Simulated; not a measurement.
# λ, α²F and ρ(T) of BaBAu in the AlB2 type, part 3 of 4

How good a conductor is BaBAu in the AlB2 type when only phonons scatter, and how much computing does the answer need?

DFT PBE, scalar-relativistic, plane waves, PAW; PAW set soft_1.

So far. Step 4 (Tight relaxation): The largest force is now zero by symmetry and the largest stress component 0.0047 GPa, small enough for phonons. Step 5 (Phonons by linear response: q 2×2×2, k 4×4×4): Among the solved wavevectors the lowest mode, translations apart, is 28.4 cm⁻¹, so these are real on this k mesh. The relaxed cell has a = 3.932, c = 5.032 Å (conventional setting).

The structure was built from a prototype and need not be the compound's stable phase.

### 6. Resistivity: q 2×2×2, k 4×4×4, scattering 8×8×8

The cheapest meshes give a first estimate and the cost of a run.

input.yaml

```yaml
crystal:
  lattice:
    - [3.9315093243, 2.4793e-06, 0.0]
    - [-1.9657568093, 3.4047857104, 0.0]
    - [0.0, 0.0, 5.0320448824]
  atoms:
    - { symbol: Ba, position: [0.0, 0.0, 0.0] }
    - { symbol: B, position: [0.3333333333, 0.6666666667, 0.5] }
    - { symbol: Au, position: [0.6666666667, 0.3333333333, 0.5] }
kpoints:
  mp_grid: { grid: [4, 4, 4] }
hamiltonian:
  xc: pbe
  pseudopotentials: { kind: paw, paw: { folder: soft_1 } }
scf:
  occupations: { method: methfessel_paxton, width: 0.2 }
output:
  eigenvalues: true
phonons:
  method: dfpt
  qmesh: [2, 2, 2]
  temperatures: { t_max: 1000, t_step: 50 }
  qpath:
    path:
      - [[0.0, 0.0, 0.0], [0.5, 0.0, 0.0], [0.33333333, 0.33333333, 0.0], [0.0, 0.0, 0.0], [0.0, 0.0, 0.5], [0.5, 0.0, 0.5], [0.33333333, 0.33333333, 0.5], [0.0, 0.0, 0.5]]
      - [[0.5, 0.0, 0.5], [0.5, 0.0, 0.0]]
      - [[0.33333333, 0.33333333, 0.5], [0.33333333, 0.33333333, 0.0]]
    npoints: 10
  electrical_resistivity:
    mesh: [8, 8, 8]
    temperatures: [20.0, 50.0, 77.0, 100.0, 150.0, 200.0, 300.0, 400.0, 600.0, 800.0]
  superconductivity: { mesh: [8, 8, 8], eliashberg_equations: false }
  electron_occupations: "off"
```

Command:

```
dft run input.yaml --threads 4 --pin off --max-ram 12288MiB --backend cpu --events-out ev --progress --plain --runs-dir out
```

Numbers of over 12 decimals in the logs are rounded to 6 here.

What it wrote:

```text
[...]
Crystal: 3 atoms, lattice volume = 67.359 Å³
Basis set: ecut = 420 eV, 1337 PW (Γ), exchange–correlation on 54×54×72 points (8 copies of the dense FFT grid, shifted against one another)
Bands: 20, of which v1, the nominal top of the filled ones, is band 16 counted from 1 (15 counted from 0)
Symmetry: 12 space group operations
k-points: 12 of 64 (time reversal used)
[...]
SCF iter   1: F=—  HF=-19271.742576 eV  |F-HF|=—  |Δ(HF+E_count)|=         —  Δρ=2.96e-1  dr2=1.32e2  ethr=3.10e-3  ⟨swp⟩=8.6  Hψ=1488  notcnv=0
[...]
SCF iter  13: F=-19256.608694 eV  HF=-19256.608694 eV  |F-HF|=0.00e0  |Δ(HF+E_count)|=  3.64e-12  S|Δr|=    0.00e0  Δρ=4.61e-8  dr2=1.74e-12  ethr=1.00e-12  ⟨swp⟩=7.6  Hψ=1270  notcnv=0
SCF 1 converged in 13 iterations: F = -19256.608694 eV  dr2 = 1.74e-12
[...]
SCF iter   6: F=-19256.608694 eV  HF=-19256.608694 eV  |F-HF|=0.00e0  |Δ(HF+E_count)|=  3.64e-12  S|Δr|=    0.00e0  Δρ=1.00e-7  dr2=9.48e-12  ethr=1.00e-12  ⟨swp⟩=2.5  Hψ=468  notcnv=0
SCF 2 converged in 6 iterations: F = -19256.608694 eV  dr2 = 9.48e-12
[...]
SCF iter   1: F=—  HF=-19271.742576 eV  |F-HF|=—  |Δ(HF+E_count)|=         —  Δρ=2.96e-1  dr2=1.32e2  ethr=3.10e-3  ⟨swp⟩=8.6  Hψ=1488  notcnv=0
[...]
SCF iter  13: F=-19256.608694 eV  HF=-19256.608694 eV  |F-HF|=0.00e0  |Δ(HF+E_count)|=  3.64e-12  S|Δr|=    0.00e0  Δρ=4.52e-8  dr2=1.67e-12  ethr=1.00e-12  ⟨swp⟩=2.1  Hψ=479  notcnv=0
SCF 3 converged in 13 iterations: F = -19256.608694 eV  dr2 = 1.67e-12
[...]
SCF converged after 13 iterations
[...]
Free energy (F): -19256.608694 eV
[...]
Internal energy: -19256.620701 eV  (E = F + TS)
E sigma→0 (E₀):  -19256.611696 eV
Entropy (-TS):   0.012007 eV (4.002 meV/atom)
Fermi energy:    11.923746 eV
[...]
--- Band table (eV; the first three rows and the last of 12) ---
  k-point 0: bands = [... 12 lower, 7.4414, 7.4414, 11.5528, 12.4915, 13.7744, 13.7744, 15.4468, 16.7386]
  k-point 1: bands = [... 12 lower, 7.4487, 7.4487, 10.2602, 13.2021, 14.1040, 14.1040, 15.6415, 16.1520]
  k-point 2: bands = [... 12 lower, 7.4512, 7.7459, 9.0971, 13.5748, 14.9134, 14.9134, 15.2017, 15.2017]
  k-point 11: bands = [... 12 lower, 7.3519, 7.6255, 9.3799, 11.3619, 12.1556, 12.7197, 15.9547, 16.6825]
[...]
ASR residual: 3.317e-5 → 0.000e0 eV/Å²; symmetrization residual: 2.776e-7 eV/Å²
  ASR residual per site (eV/Å²): 9.87e-6 1.07e-5 3.32e-5
  Γ frequencies (cm⁻¹): 0.00 0.00 0.00 61.47 61.47 97.15 211.12 258.09 258.09
--- Phonons (arbitrary-q DFPT): 4 irreducible q on the 2×2×2 mesh ---
[...]
interpolated dispersion: 93 rows × 9 modes
[...]
--- Electrical resistivity: potentials and phonons of a 2×2×2 supercell ---
  scattering by harmonic phonons alone, with no dipole-dipole term; scattering by other electrons, impurities, surfaces and spin disorder is left out, and so is spin–orbit coupling
  the resistivity is that of a variational response, whose dependence on the energy is improved iteratively
  at the Fermi level of each mesh (of a tensor a third of its trace):
           mesh   spin    states/(eV spin)  plasma energy (eV)         λ      λ_tr    ħω_log (meV)
          8×8×8                     0.9558              4.9080    1.1883    1.2256           9.100
          4×4×4                     1.0469              4.3690    1.1537    1.3109          10.376
  resistivity on the deck's mesh, µΩ·cm:
     T (K)       trace/3  mesh converged            xx            yy            zz    lowest order   relaxation time
     20.00      1.2291e0              no     7.1685e-1     7.1685e-1      2.2537e0        1.6752e0          1.4006e0
     50.00      7.5551e0              no      4.1267e0      4.1267e0      1.4412e1        8.3603e0          8.0699e0
     77.00      1.4645e1              no      7.9305e0      7.9305e0      2.8074e1        1.5707e1          1.5513e1
    100.00      2.1342e1              no      1.1523e1      1.1523e1      4.0978e1        2.2590e1          2.2532e1
    150.00      3.6721e1              no      1.9831e1      1.9831e1      7.0503e1        3.8341e1          3.8622e1
    200.00      5.2323e1              no      2.8248e1      2.8248e1      1.0047e2        5.4370e1          5.4919e1
    300.00      8.3487e1              no      4.4759e1      4.4759e1      1.6094e2        8.6623e1          8.7439e1
    400.00      1.1474e2              no      6.0896e1      6.0896e1      2.2244e2        1.1922e2          1.2000e2
    600.00      1.7805e2              no      9.2606e1      9.2606e1      3.4893e2        1.8583e2          1.8571e2
    800.00      2.4280e2              no      1.2402e2      1.2402e2      4.8036e2        2.5470e2          2.5255e2
  mean free path at 20 K (of a tensor a third of its trace): 196 nm by what each carries, 136 by the Fermi surface alone
  Hall coefficient in a weak field at 20 K (a third of the trace): -2.879e-11 m³/C (how far it moves between the two finest meshes is not known); by each state's relaxation time: 1.028e-11 m³/C; by a constant relaxation time: -1.636e-10 m³/C
[...]
the resistivity times a path that all electrons share, by the Fermi surface of the deck's mesh alone (a third of the trace): 1.541e-15 Ω·m²
  not converged in the mesh (λ; λ_tr; the resistivity at 20 K by 40.18 %; the resistivity at 50 K by 34.99 %; the resistivity at 77 K by 38.73 %; the resistivity at 100 K by 40.75 %; the resistivity at 150 K by 43.03 %; the resistivity at 200 K by 43.88 %; the resistivity at 300 K by 44.02 %; the resistivity at 400 K by 43.22 %; the resistivity at 600 K by 40.10 %; the resistivity at 800 K by 35.94 %): between neighb [...]
  vibrations of 8 cells: unjudged by the run; compare a larger repeat
  the changes of the potential over all sites missed a rigid shift's by 0.00 % (the site terms' by 0.01 %)
  between the force constants' wavevectors the phonons are obtained by Fourier interpolation alone: phonons.electron_occupations is off
--- Superconductivity: potentials and phonons of a 2×2×2 supercell ---
  pairing by harmonic phonons, in the closed forms alone; spin fluctuations are left out, and so is spin–orbit coupling
           mesh         λ    ħω_log (meV)  μ* declared at (meV)
          8×8×8    1.1883           9.100               18.815
          4×4×4    1.1537          10.376               19.647
  λ by the species' shares of the modes' patterns: Ba 0.3416, B 0.3976, Au 0.4491
  transition temperature on the deck's mesh (K), isotropic and anisotropic, restricted to the Fermi surface (FSR) and over the full bandwidth (FBW), and the last with the density of states resolved in a narrower window:
        μ*   McMillan   Allen–Dynes      iso. FSR      iso. FBW    aniso. FSR    aniso. FBW  narrow window
      0.08     10.060        11.251             -             -             -             -              -
      0.10      9.340        10.329             -             -             -             -              -
      0.12      8.626         9.450             -             -             -             -              -
      0.13      8.272         9.024             -             -             -             -              -
      0.14      7.921         8.607             -             -             -             -              -
      0.16      7.225         7.798             -             -             -             -              -
      0.20      5.877         6.272             -             -             -             -              -
  not judged without the Eliashberg equations: between neighbouring meshes, the two finest first, λ moves by 2.91 %
  vibrations of 8 cells: unjudged by the run; compare a larger repeat
[...]
```

Elapsed: 51 s, on 4 threads of Arm Neoverse V2, shared host; peak memory 0.9 GiB; 3.1 min of CPU time.

Numbers from this step:

```
resistivity at 300 K                 : 83.49 μΩ cm, mean of the axes
coupling constant λ                  : 1.188
density of states at the Fermi level : 0.9558 states/eV a spin and cell
log mean phonon energy ħω_log        : 9.1 meV
transport coupling constant λ_tr     : 1.296, 1.296, 1.084 (xx, yy, zz)
Drude plasma energy                  : 5.68, 5.68, 2.783 eV (xx, yy, zz)
resistivity times mean free path     : 10.64, 10.64, 24.97 × 10⁻¹⁶ Ω m² (xx, yy, zz)
second-moment phonon energy ħω₂      : 18.82 meV
```

The Eliashberg function α²F has structure finer than the step of the table below, so its rows give means over 1 meV, whole bins alone (the curve runs from 0.179 to 45.7 meV). Peaks (meV: height): α²F 4.1: 0.269, 8.4: 0.463, 10.9: 0.263, 21.3: 0.380, 25.6: 0.380, 42.1: 0.375, 43.2: 0.408; α²F tr 7.0: 0.349, 8.4: 0.485, 10.9: 0.271, 13.8: 0.160, 24.9: 0.416, 43.2: 0.612.

The Eliashberg function α²F by phonon energy; means over each step:

```csv
phonon energy (meV),α²F,α²F tr
1,0.00632,0.00446
2,0.0751,0.0586
3,0.153,0.145
4,0.240,0.224
5,0.213,0.230
6,0.207,0.227
7,0.296,0.316
8,0.332,0.332
9,0.256,0.261
10,0.192,0.212
11,0.200,0.206
12,0.0777,0.0803
13,0.0635,0.0736
14,0.0813,0.0953
15,9.6e-4,1.0e-3
16,0,0
17,0,0
18,0,0
19,0.00347,0.00353
20,0.124,0.130
21,0.335,0.360
22,0.351,0.384
23,0.330,0.376
24,0.328,0.381
25,0.361,0.410
26,0.341,0.366
27,0.234,0.241
28,0.180,0.172
29,0.161,0.140
30,0.154,0.127
31,0.123,0.0951
32,0.119,0.0802
33,0.126,0.0828
34,0.142,0.106
35,0.179,0.148
36,0.160,0.144
37,0.153,0.149
38,0.159,0.166
39,0.172,0.191
40,0.207,0.247
41,0.252,0.321
42,0.326,0.448
43,0.371,0.558
44,0.333,0.517
45,0.243,0.371
```

Resistivity, by row:

```csv
T (K),ρ_xx (μΩ cm),ρ_yy,ρ_zz,"ρ by Ziman's lowest order, mean","ρ by relaxation times, mean",within 2 % of the coarser mesh
20,0.7169,0.7169,2.254,1.675,1.401,no
50,4.127,4.127,14.41,8.36,8.07,no
77,7.93,7.93,28.07,15.71,15.51,no
100,11.52,11.52,40.98,22.59,22.53,no
150,19.83,19.83,70.5,38.34,38.62,no
200,28.25,28.25,100.5,54.37,54.92,no
300,44.76,44.76,160.9,86.62,87.44,no
400,60.9,60.9,222.4,119.2,120,no
600,92.61,92.61,348.9,185.8,185.7,no
800,124,124,480.4,254.7,252.6,no
```

Some states were left unconverged by the eigensolver. By its own test the run is not converged in the mesh. λ = 1.19 and 83.5 μΩ cm at 300 K. The run's own test puts 44 % between its two finest meshes on the component of the resistivity at 300 K that moves most, so it is not converged.

### 7. Coupling and resistivity: q 3×3×2, k 6×6×4, scattering 12×12×8

The next rung changes the q mesh, which sets the reach of the force constants and couplings; the k mesh of the density and its response; the scattering mesh, which samples the Fermi surface.

input.yaml, as its differences from that of step 6:

```diff
@@ -10,3 +10,3 @@
 kpoints:
-  mp_grid: { grid: [4, 4, 4] }
+  mp_grid: { grid: [6, 6, 4] }
 hamiltonian:
@@ -20,3 +20,3 @@
   method: dfpt
-  qmesh: [2, 2, 2]
+  qmesh: [3, 3, 2]
   temperatures: { t_max: 1000, t_step: 50 }
@@ -29,5 +29,4 @@
   electrical_resistivity:
-    mesh: [8, 8, 8]
+    mesh: [12, 12, 8]
     temperatures: [20.0, 50.0, 77.0, 100.0, 150.0, 200.0, 300.0, 400.0, 600.0, 800.0]
-  superconductivity: { mesh: [8, 8, 8], eliashberg_equations: false }
-  electron_occupations: "off"
+  superconductivity: { mesh: [12, 12, 8] }
```

What it wrote:

```text
[...]
Crystal: 3 atoms, lattice volume = 67.359 Å³
Basis set: ecut = 420 eV, 1337 PW (Γ), exchange–correlation on 54×54×72 points (8 copies of the dense FFT grid, shifted against one another)
Bands: 20, of which v1, the nominal top of the filled ones, is band 16 counted from 1 (15 counted from 0)
Symmetry: 12 space group operations
k-points: 21 of 144 (time reversal used)
[...]
gaps at the Fermi level over the full bandwidth under μ* = 0.1, 2.123 K: 0.811 to 1.695 meV
[...]
not converged in the mesh (λ, the transition temperature): between neighbouring meshes, the two finest first, λ moves by 15.26 % and the anisotropic transition temperature over the full bandwidth at μ* = 0.13 by 28.65 %; converged means that the two finest part by at most 2.00 % and 5.00 %
  vibrations of 18 cells: unjudged by the run; compare a larger repeat
[...]
[key lines of the parts left out:]
SCF converged after 12 iterations
Free energy (F): -19256.660792 eV
Fermi energy:    12.023163 eV
```

Run time: 7.1 min. Hardware: 4 threads; peak memory 5.3 GiB.

This step gave:

- zero point energy: 0.08393 eV/cell
- highest frequency, solved or plainly interpolated: 367.2 cm⁻¹
- Debye temperature (second moment): 349 K
- resistivity at 300 K: 60.31 μΩ cm, mean of the axes
- coupling constant λ: 0.8676
- density of states at the Fermi level: 0.9835 states/eV a spin and cell
- log mean phonon energy ħω_log: 13.26 meV
- transport coupling constant λ_tr: 0.9775, 0.9775, 0.8296 (xx, yy, zz)
- Drude plasma energy: 5.992, 5.992, 2.796 eV (xx, yy, zz)
- resistivity times mean free path: 9.399, 9.399, 25.78 × 10⁻¹⁶ Ω m² (xx, yy, zz)
- second-moment phonon energy ħω₂: 22.33 meV

The self-energy step met imaginary modes, so this run fell back to plain Fourier phonons and is not comparable with runs that kept it. Some states were left unconverged by the eigensolver. By its own test the run is not converged in the mesh. λ = 0.868 and 60.3 μΩ cm at 300 K, against 1.19 and 83.5 in the run with q 2×2×2, k 4×4×4, scattering 8×8×8 (-27.0 % and -27.8 %). N(E_F) moves by +2.9 % and the coupling-weighted phonon energy by +18.7 %; λ goes as N/ω², which would give -27.0 % if the matrix elements stayed. The run's own test puts 15 % between its two finest meshes on the component of the resistivity at 300 K that moves most. By the run's own test λ moves by 15 % between its two finest scattering meshes.

### 8. Resistivity: scattering mesh 18×18×12

The next rung changes the scattering mesh, which samples the Fermi surface.

input.yaml, as its differences from that of step 7:

```diff
@@ -29,4 +29,4 @@
   electrical_resistivity:
-    mesh: [12, 12, 8]
+    mesh: [18, 18, 12]
     temperatures: [20.0, 50.0, 77.0, 100.0, 150.0, 200.0, 300.0, 400.0, 600.0, 800.0]
-  superconductivity: { mesh: [12, 12, 8] }
+  superconductivity: { mesh: [18, 18, 12] }
```

What it wrote:

```text
[...]
Crystal: 3 atoms, lattice volume = 67.359 Å³
Basis set: ecut = 420 eV, 1337 PW (Γ), exchange–correlation on 54×54×72 points (8 copies of the dense FFT grid, shifted against one another)
Bands: 20, of which v1, the nominal top of the filled ones, is band 16 counted from 1 (15 counted from 0)
Symmetry: 12 space group operations
k-points: 21 of 144 (time reversal used)
[...]
0.13      6.125         6.417         5.289         5.296         5.937         5.924          5.931
      0.14      5.672         5.931         4.809         4.817         5.439         5.430          5.433
      0.16      4.805         5.006         3.933         3.947         4.525         4.526          4.522
      0.20      3.251         3.367         2.509         2.537         3.017         3.038          3.022
[...]
vibrations of 18 cells: unjudged by the run; compare a larger repeat
[...]
[key lines of the parts left out:]
SCF converged after 12 iterations
Free energy (F): -19256.660792 eV
Fermi energy:    12.023163 eV
```

Wall time 7.8 min (4 threads); peak memory 5.3 GiB.

This step gave:

```yaml
resistivity_at_300_k: 52.12 μΩ cm, mean of the axes
coupling_constant_lambda: 0.809
density_of_states_at_the_fermi_level: 0.9422 states/eV a spin and cell
log_mean_phonon_energy_omega_log: 13.58 meV
transport_coupling_constant_lambda_tr: 0.9191, 0.9191, 0.7676 (xx, yy, zz)
drude_plasma_energy: 5.649, 5.649, 3.087 eV (xx, yy, zz)
resistivity_times_mean_free_path: 10.78, 10.78, 20.35 × 10⁻¹⁶ Ω m² (xx, yy, zz)
second_moment_phonon_energy_omega: 22.48 meV
```

Solved on the 3×3×2 mesh alone; all other wavevectors are interpolated. Phonon branches along the path, in cm⁻¹:

```csv
point,branch 1,branch 2,branch 3,branch 4,branch 5,branch 6,branch 7,branch 8,branch 9
Γ,0,0,0,67,67,110,164,340,340
halfway,30,43,70,81,93,103,180,346,362
M,46,72,86,87,90,117,192,333,367
halfway,54,73,81,86,93,115,193,329,353
K,67,72,75,84,97,112,194,325,337
halfway,36,50,73,88,96,100,183,345,361
Γ,0,0,0,67,67,110,164,340,340
halfway,27,27,50,62,62,105,211,330,330
A,47,47,48,48,83,87,251,319,319
halfway,46,61,68,69,102,102,227,339,346
L,58,66,72,80,110,120,206,342,354
halfway,45,71,77,86,106,116,206,337,345
H,35,71,87,92,98,111,205,333,335
halfway,46,64,69,75,104,105,222,341,347
A,47,47,48,48,83,87,251,319,319
jump to L,58,66,72,80,110,120,206,342,354
halfway,55,63,79,84,102,120,199,338,361
M,46,72,86,87,90,117,192,333,367
jump to H,35,71,87,92,98,111,205,333,335
halfway,49,74,76,92,105,106,200,329,336
K,67,72,75,84,97,112,194,325,337
```

The phonon branches as a text plot (rows in cm⁻¹):

```
    360 |   *******    ****            ****            *****
    344 |******    **** *******      ********* *****   ***     **
    329 |      *********       **   **      ****    **    *******
    314 |                        ***                  *
    298 |
    283 |
    268 |
    252 |                         **                  *
    237 |                        *  **              **
    222 |                       *     *          ***
    207 |                              **********      ***  ***
    191 |    ************      *                          **   **
    176 |  **            ***  *
    161 |**                 **
    145 |
    130 |
    115 |***  **********   *****       ***********     ******* **
     99 |   ***   *********     **  ***    **********   *** *****
     84 |  ****************       ***   **********   ********* **
     69 |****  ********* * ***** *   ****************  **********
     54 |  * **  ***  *****     ************      *********   **
     38 | * *****       ** *   ***  **      ****** ***     ***
     23 |****             *** **
      8 |**                ****
         Γ      M   K        Γ    A      L    H      A|L  M|H   K
```

The self-energy step met imaginary modes, so this run fell back to plain Fourier phonons and is not comparable with runs that kept it. Some states were left unconverged by the eigensolver. By its own test the run is not converged in the mesh. λ = 0.809 and 52.1 μΩ cm at 300 K, against 0.868 and 60.3 in the run with q 3×3×2, k 6×6×4, scattering 12×12×8 (-6.8 % and -13.6 %). By the run's own test λ moves by 15 % between its two finest scattering meshes.

### 9. Cost and result by level

Times are for 4 threads of Arm Neoverse V2, shared host. The series side by side:

```csv
no.,run,"resistivity at 300 K (μΩ cm, mean of the axes)",coupling constant λ,log mean phonon energy ħω_log (meV),time,memory (GiB)
1,"q 2×2×2, k 4×4×4, scattering 8×8×8",83.49,1.188,9.1,51 s,0.90
2,"q 3×3×2, k 6×6×4, scattering 12×12×8",60.31,0.8676,13.26,7.1 min,5.3
3,"q 3×3×2, k 6×6×4, scattering 18×18×12",52.12,0.809,13.58,7.8 min,5.3
```

The runs together, line α²F. Table of Eliashberg function α²F, α²F by phonon energy; read off at these points:

```csv
phonon energy (meV),"q 2×2×2, k 4×4×4, scattering 8×8×8","q 3×3×2, k 6×6×4, scattering 12×12×8","q 3×3×2, k 6×6×4, scattering 18×18×12"
2.0,0.0790,0.00724,0.00690
4.0,0.262,0.0502,0.0439
6.0,0.187,0.317,0.273
8.0,0.300,0.164,0.150
8.4,0.455,0.192,0.171
10.0,0.178,0.233,0.213
12.0,0.0611,0.140,0.126
14.0,0.0927,0.105,0.105
16.0,0,0,0
18.0,0,0,0
20.0,0.115,1.8e-4,4.0e-4
21.3,0.379,0.0242,0.0314
22.0,0.349,0.0630,0.0611
24.0,0.324,0.975,0.978
25.6,0.379,0.865,0.867
26.0,0.359,0.474,0.470
28.0,0.178,0.0706,0.0691
30.0,0.157,0.0171,0.0177
32.0,0.121,0,0
34.0,0.138,0,0
36.0,0.156,0,0
38.0,0.159,0,0
40.0,0.207,0.0402,0.0442
42.0,0.354,1.04,0.945
43.2,0.406,0.591,0.525
44.0,0.338,0.663,0.584
```

(Part 3 of 4 ends here.)

[Logs are printed without paths, hosts, clocks, repeated set-up lines and the standing remarks that a program may print on its own settings, such as how far it seeks lower states.]

[Hosts, paths, dates, database ids (printed as entryN), source tags and the programs' standing remarks are cut or masked in the printed files.]
